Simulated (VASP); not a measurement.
# Second-order shear lowering of the [001] valley and the valley splitting in (110)-strained silicon

## What is wanted

Electrons in a strained silicon layer collect in the lowest conduction valleys, and the splitting between valleys decides how completely they do so. In a layer grown on (110), biaxial strain brings a shear ε_xy in cube axes. To first order this shear does not split the valleys on the cube axes, so the usual linear deformation-potential formula leaves it out. The group needs to know how far the shear lowers the [001] valley in second order, and what splitting results at an in-plane strain of −1.5 %.

The splitting is S = E(z) − E(x), where z is [001]. The valleys on x and y remain equal by symmetry. The valence edge cancels in S.

| quantity | symbol | value | unit | origin |
| --- | --- | --- | --- | --- |
| strain along the normal [110] of the case to be predicted | ε_⊥^* | 0.8680 | % | computed [1] |
| imposed in-plane strain of the case to be predicted | ε_∥^* | −1.5 | % | imposed in the run |

[1] Computed: VASP 6.6.1, plane waves and PAW, LDA, atoms relaxed at each strain.

The normal strain is that of the relaxed cell whose bands serve as the reference. The prediction therefore tests the law for the valleys, not the elastic response.

## The model

Let δ = ε⊥ − ε∥, the strain along the layer normal less that in the plane. Rotating the strain of a (110) layer into cube axes gives

ε_zz = ε∥, ε_xx = ε_yy = (ε⊥ + ε∥)/2, ε_xy = δ/2.

To first order a valley shifts by Ξ_u times the strain along its own axis, apart from a shift common to all valleys. Hence

S⁽¹⁾ = Ξ_u(ε_zz − ε_xx) = −½Ξ_uδ.

The shear enters through the two lowest conduction bands near X on the z axis. They are degenerate at X and a fraction of an eV apart at the valley, and ε_xy couples them with a matrix element M proportional to ε_xy. Keeping only these two bands, at a distance q from X the lower one is

E(q) = aq² − √(b²q² + M²).

Without shear the minimum lies at q = b/(2a), where the bands are Δ = b²/a apart. Minimising again with M present lowers the valley by

M²/Δ = Kε_xy².

This is the result of second-order perturbation theory. Within the two-band model it stays exact while the minimum moves towards X, until |M| = Δ/2. The valleys on x and y would need ε_yz or ε_xz, which are zero here, so

S = −½Ξ_uδ − Kε_xy².

## First-order coefficient

Layers strained in the (001) plane have no shear in cube axes, and there S = Ξ_uδ.

Rows under biaxial strain in the (001) plane: strain along and across [001], δ their difference, valley energies above the valence top, S = E(z) − E(x) (computed: VASP 6.6.1, plane waves and PAW, TB-mBJ potential with spin-orbit coupling, on cells and atoms relaxed with LDA; strains from the relaxation):

| ε along (%) | ε across (%) | δ (%) | E(z) (eV) | E(x) (eV) | S (eV) |
| --- | --- | --- | --- | --- | --- |
| 0.800 | −1.000 | 1.800 | 1.2575 | 1.0947 | 0.1628 |
| −0.799 | 1.000 | −1.799 | 1.0549 | 1.2164 | −0.1615 |

Each valley energy here and below is the minimum of a parabola through the three lowest of six points on the outer part of the line to X, or the value at X. With δ in per cent, the slope between the two rows is

Ξ_u = 100 × [0.1628 − (−0.1615)] / [1.800 − (−1.799)] = 9.011 eV.

The two splittings are nearly equal and opposite: their sum is only 0.0013 eV. Without shear there is almost no even term.

## Second-order coefficient

Rows under biaxial strain in the (110) plane: strain along and across [110], δ their difference, valley energies above the valence top, S = E(z) − E(x) (computed: VASP 6.6.1, plane waves and PAW, TB-mBJ potential with spin-orbit coupling, on cells and atoms relaxed with LDA; strains from the relaxation):

| ε along (%) | ε across (%) | δ (%) | E(z) (eV) | E(x) (eV) | S (eV) |
| --- | --- | --- | --- | --- | --- |
| 0.564 | −1.000 | 1.564 | 1.0705 | 1.1618 | −0.0913 |
| −0.509 | 1.000 | −1.509 | 1.1914 | 1.1424 | 0.0490 |

Here the two splittings sum to about −0.042 eV, so a large even term has appeared along with the shear. In the formulas below, the factor 200 halves δ and converts it from per cent. The subscripts − and + mark in-plane compression and tension.

For the compressed row:

S⁽¹⁾₋ = −9.011 × 1.564/200 = −0.07047 eV

K₋ = [−0.07047 − (−0.0913)] / (1.564/200)² = 341 eV

For the stretched row:

S⁽¹⁾₊ = −9.011 × (−1.509)/200 = 0.06799 eV

K₊ = (0.06799 − 0.0490) / (−1.509/200)² = 334 eV

The mean is

K = (341 + 334)/2 = 338 eV.

An error in Ξ_u moves K₋ and K₊ in opposite directions and almost cancels in the mean. The size of K is reasonable: for a band separation of roughly half an eV, it requires |M/ε_xy| of about 13 eV, an ordinary deformation potential. The small denominator makes K large.

## Splitting at −1.5 %

δ\* = 0.8680 − (−1.500) = 2.368 %

S⁽¹⁾\* = −9.011 × 2.368/200 = −0.1067 eV

Kε_xy² = 338 × (2.368/200)² = 0.04738 eV

S\* = −0.1067 − 0.04738 = −0.1541 eV

The second-order drop has the same sign for either sign of strain. It adds to the first-order splitting under in-plane compression and opposes it under tension.

## A check on (111) layers

In a (111) layer all three shears equal δ/3, so every cube-axis valley should drop by the same amount. The valley must then be measured from the mean of the three valence levels, because the valence top itself splits off under strain.

Biaxial (111) rows, where all cube-axis valleys stay equal: f is the valley above the mean of the three valence levels, E + (v₂ + v₃)/3 (computed: VASP 6.6.1, plane waves and PAW, TB-mBJ potential with spin-orbit coupling, on cells and atoms relaxed with LDA):

| ε∥ (%) | δ (%) | E (eV) | v₂ (eV) | v₃ (eV) | f (eV) |
| --- | --- | --- | --- | --- | --- |
| −1.0 | 1.474 | 1.1297 | 0.0284 | 0.1771 | 1.1982 |
| 0.0 | 0.000 | 1.2202 | 0.0000 | 0.0470 | 1.2359 |
| 1.0 | −1.450 | 1.1616 | 0.1243 | 0.1583 | 1.2558 |

The expected drop, averaged over the two strained rows, is

−338 × [(1.474/300)² + (−1.450/300)²]/2 = −0.0080 eV.

It is compared with the even part of f, (f₊ + f₋)/2 − f₀. That quantity also contains the curvature of the hydrostatic shift and second-order shifts of the valence mean, so this is a looser test of K.

| step | symbol | value | unit |
| --- | --- | --- | --- |
| shear deformation potential from the two [001] rows | Ξ_u | 9.011 | eV |
| first-order splitting of the compressed (110) row | S^(1)_- | −0.07047 | eV |
| second-order coefficient from the compressed row | K_- | 341 | eV |
| first-order splitting of the stretched (110) row | S^(1)_+ | 0.06799 | eV |
| second-order coefficient from the stretched row | K_+ | 334 | eV |
| mean coefficient | K | 338 | eV |
| shear measure of the withheld row | δ^* | 2.368 | % |
| first-order splitting | S^(1)* | −0.1067 | eV |
| second-order drop | Kε_xy^2 | 0.04738 | eV |
| predicted splitting | S^* | −0.1541 | eV |
| drop expected in (111) layers from K, mean of the two rows | -Koverlineε_xy^2 | −0.0080 | eV |

| quantity | this estimate | held against | unit | estimate less reference |
| --- | --- | --- | --- | --- |
| splitting E(z) − E(x), with the second-order term | −0.1541 | −0.1564 (a) | eV | +0.0023 (+1.5 %) |
| the same, first order alone | −0.1067 | −0.1564 (a) | eV | +0.0497 (+32 %) |
| even part of f at ±1 %, (f₊ + f₋)/2 − f₀ | −0.0080 | −0.0089 (b) | eV | +9.00×10⁻⁴ |

(a) Full calculation of the withheld row: VASP 6.6.1, plane waves and PAW, TB-mBJ potential with spin-orbit coupling, on cells and atoms relaxed with LDA.

(b) Full calculation: VASP 6.6.1, plane waves and PAW, TB-mBJ potential with spin-orbit coupling, on cells and atoms relaxed with LDA.

## Answer and doubt

At −1.5 % in-plane strain the shear lowers the [001] valley by about 0.047 eV, and this valley lies about 0.154 eV below those on x and y. That is roughly six times the thermal energy at room temperature, so electrons in a lightly doped layer sit almost entirely in the [001] pair.

The predicted splitting is 0.0023 eV smaller in size than that of the full calculation. An error of 1 meV of the same sign in both (110) splittings used for K would alone move the predicted drop by about 2 meV. That 1 meV is assumed, not measured, so the miss can't simply be put down to the valley fit. Beyond the first-order part, the full calculation needs a drop of 0.0497 eV, where K gives 0.04738 eV. The withheld row thus asks for a larger K than either row used to fix it, and of those two the row with more shear already gave the larger value. A constant K may therefore understate the drop at larger shear, though three rows can't separate a real change in K from errors in the fit or in Ξ_u. The linear formula misses about a third of the splitting, far more than the miss that remains with the second-order term.

The reference uses the same TB-mBJ potential as the rows that fixed Ξ_u and K, so the closeness of the two values supports the strain law at this strain and not the absolute accuracy of its coefficients. A series with r2SCAN and spin-orbit coupling was also run but is left out here, so nothing above shows how far the coefficients depend on the potential. If each coefficient is uncertain by a tenth, which is a judgement and not the result of such a comparison, the first-order part carries about 0.01 eV of doubt and the second-order part about 0.005 eV. K also includes the relaxation of the atoms within the sheared cell, taken from LDA because TB-mBJ gives no forces.

## What would do better

A denser set of k points around each minimum would reduce the fit error and help to show whether the rise in K comes from it. Quasiparticle calculations of Ξ_u and K on the same cells would test the potential. For a real layer, the normal strain should be measured by X-ray diffraction, together with a spectroscopic measurement of the valley splitting. TB-mBJ rows at other in-plane strains, some smaller and some larger than those used here, were also computed but are left out. Setting them against the law would test whether K is constant. Larger shear needs that check in any case, because the quadratic law ends when the minimum reaches X.

## What the agreement says about silicon

Silicon's valleys lie close to a band degeneracy at X, so a shear that is absent from the linear theory still has a large effect at ordinary layer strains. The same coupling flattens the [001] valley along its axis and makes its transverse mass differ between [110] and [1−10]. Shear therefore changes electron mobility through the masses as well as through the valley populations.

Wall times in the study that this comes from, which may hold more runs than are used here (VASP, Si, 2 atoms, cutoff 450 eV), on shared hosts:

| run | level | k-mesh | hardware | runs | wall time |
| --- | --- | --- | --- | --- | --- |
| cell relaxation | LDA | 10×10×10 | 8 MPI ranks of Intel Xeon 6975P-C (Granite Rapids) | 4 | 1.6 to 3.4 s each |
| relaxation of atoms | LDA | 10×10×10 | 2 MPI ranks of Intel Xeon 6975P-C (Granite Rapids) | 30 | 3.2 to 17 s each |
| SCF and bands | TB-mBJ, spin-orbit | 8×8×8 | 2 MPI ranks of Intel Xeon 6975P-C (Granite Rapids) | 18 | 40 s to 1.8 min each |
| SCF and bands | r2SCAN, spin-orbit | 8×8×8 | 2 MPI ranks of Intel Xeon 6975P-C (Granite Rapids) | 17 | 86 s to 3.3 min each |
| cell relaxation | LDA | 10×10×10 | 8 MPI ranks of AMD EPYC 7R43 (Zen 3) | 2 | 3.2 to 5 s each |
| relaxation of atoms | LDA | 10×10×10 | 2 MPI ranks of AMD EPYC 7R43 (Zen 3) | 17 | 7.4 to 34 s each |
| SCF and bands | TB-mBJ, spin-orbit | 8×8×8 | 2 MPI ranks of AMD EPYC 7R43 (Zen 3) | 9 | 1.7 to 3.5 min each |
| SCF and bands | r2SCAN, spin-orbit | 8×8×8 | 2 MPI ranks of AMD EPYC 7R43 (Zen 3) | 9 | 4.1 to 7.6 min each |
